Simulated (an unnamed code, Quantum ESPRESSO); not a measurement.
# MnI2 monolayer: the Hubbard U worked by hand

What arithmetic lies between the response of the shell of MnI2 monolayer and its U?

Main program and level: unnamed code; PBE, U by linear response; plane waves, U on orthogonalised atomic orbitals unless named otherwise, collinear spin, no spin–orbit coupling.

### Step 1. Starting point

The cell holds 3 atoms: 1 Mn and 2 I. Its edges and angles: a = 4.160 Å, b = 4.160 Å, c = 18.410 Å, α = 90.0°, β = 90.0°, γ = 120.0°. It derives from MnI2. one layer cut from the bulk crystal, unrelaxed, 15 A of vacuum. Vacuum lies along c.

### Step 2. The response run

Contents of input.yaml:

```yaml
crystal:
  lattice:
    - [4.160000185, 0.0, 0.0]
    - [-2.080000092, 3.60266584, 0.0]
    - [0.0, 0.0, 18.41]
  atoms:
    - { symbol: Mn, position: [0.0, 0.0, 0.5], spin: 5.1 }
    - { symbol: I, position: [0.666666667, 0.333333333, 0.592613] }
    - { symbol: I, position: [0.333333333, 0.666666667, 0.407387] }
magnetization:
  spin_polarized: true
kpoints:
  mp_grid: { grid: [6, 6, 1] }
hamiltonian:
  xc: pbe
  hubbard:
    sites: [{ species: Mn, l: d, u_eff: linear-response }]
    projectors: ortho-atomic
    lr: { qmesh: [2, 2, 1] }
  pseudopotentials: { kind: nc, accuracy: standard }
scf:
  occupations: { method: fermi_dirac, width: 0.05 }
output:
  eigenvalues: true
basis:
  ecutwfc: 1142.88
```

Run with:

```console
dft run input.yaml --threads 4 --pin off --max-ram 8192MiB --backend cpu --events-out ev --progress --plain --runs-dir out
```

Numbers of over 12 decimals in the logs are rounded to 6 here.

What it wrote:

```text
Warning: basis.ecutwfc = 1142.88 eV is below the records' recommended 1306.14654 eV, and the density's cutoff is lower with it unless basis.ecutrho_ratio is high enough to keep the records' density cutoff: compare with a run at a higher cutoff
Engine: dft, aarch64-unknown-linux-gnu
Pseudopotentials: kind: nc
[...]
k-point 1 ↑: bands = [... 11 lower, -5.2912, -3.4614, -3.1249, -2.8397, -2.8193, -2.1199, 1.9216, 2.9581, ... 3 higher]
  k-point 2 ↑: bands = [... 11 lower, -5.4974, -4.7061, -3.8038, -3.3922, -2.7152, -2.2479, 1.3536, 2.9944, ... 3 higher]
  k-point 6 ↓: bands = [... 11 lower, -3.4773, 1.2639, 1.4127, 1.4127, 1.5315, 1.5315, 2.7259, 4.3552, ... 3 higher]
Occupation matrices written to <dir>
[key lines of the parts left out:]
SCF converged after 11 iterations
Magnetization: 5.0000 μB (17.0000 up, 12.0000 down)
Free energy (F): -3668.888297 eV
Fermi energy:    -0.682150 eV
```

Run time: 72 s. Hardware: 4 threads of Arm Neoverse V1, shared host; peak memory 2.2 GiB; 4.6 min of CPU time.

The cell holds one Mn shell, so at each wavevector the bare response χ₀ and the screened one χ are single numbers (electrons per eV of shift):

| q (fractions) | weight | χ₀ | χ |
| --- | --- | --- | --- |
| 0 0 0 | 0.25 | -0.1549 | -0.1025 |
| 0 -0.5 0 | 0.75 | -0.1607 | -0.1019 |

### Step 3. U from the wavevectors

In the supercell that the mesh stands for, the matrices χ₀ and χ are diagonal in q. The on-site element of χ₀⁻¹ − χ⁻¹ is then the weighted mean of 1/χ₀(q) − 1/χ(q):

| q | 1/χ₀ | 1/χ | difference (eV) | × weight |
| --- | --- | --- | --- | --- |
| 0 0 0 | -6.456 | -9.756 | 3.300 | 0.825 |
| 0 -0.5 0 | -6.223 | -9.814 | 3.591 | 2.693 |

The sum is U = 3.52 eV.

### Step 4. Summary of results

```
U by hand                          : 3.52 eV
the program's plain matrix element : 3.52 eV
the U that it reports              : 3.52 eV
```

What this shows: The hand sum gives 3.52 eV against the program's plain element of 3.52 eV. The point q = 0 alone, where all images are shifted together, would give 3.30 eV. Inverting the averaged responses instead, 1/⟨χ₀⟩ − 1/⟨χ⟩ = 3.52 eV, leaves out how a shift on one site moves its neighbours. U belongs to the state on which the response was measured and to the projectors (ortho-atomic); the state printed in the log is the closing SCF at the computed U.

[Logs and program files are shortened in this print: banners, set-up blocks, solver, clock and traceback lines can be left out without a mark of their own.]

[Logs are printed without paths, hosts, clocks, repeated set-up lines and the standing remarks that a program may print on its own settings, such as how far it seeks lower states.]

[Hosts, paths, dates, database ids (printed as entryN), source tags and the programs' standing remarks are cut or masked in the printed files.]

[Where a cell is said to come from a database of computed structures, the database is the Materials Project.]

[This study's Quantum ESPRESSO runs used version 7.5.]
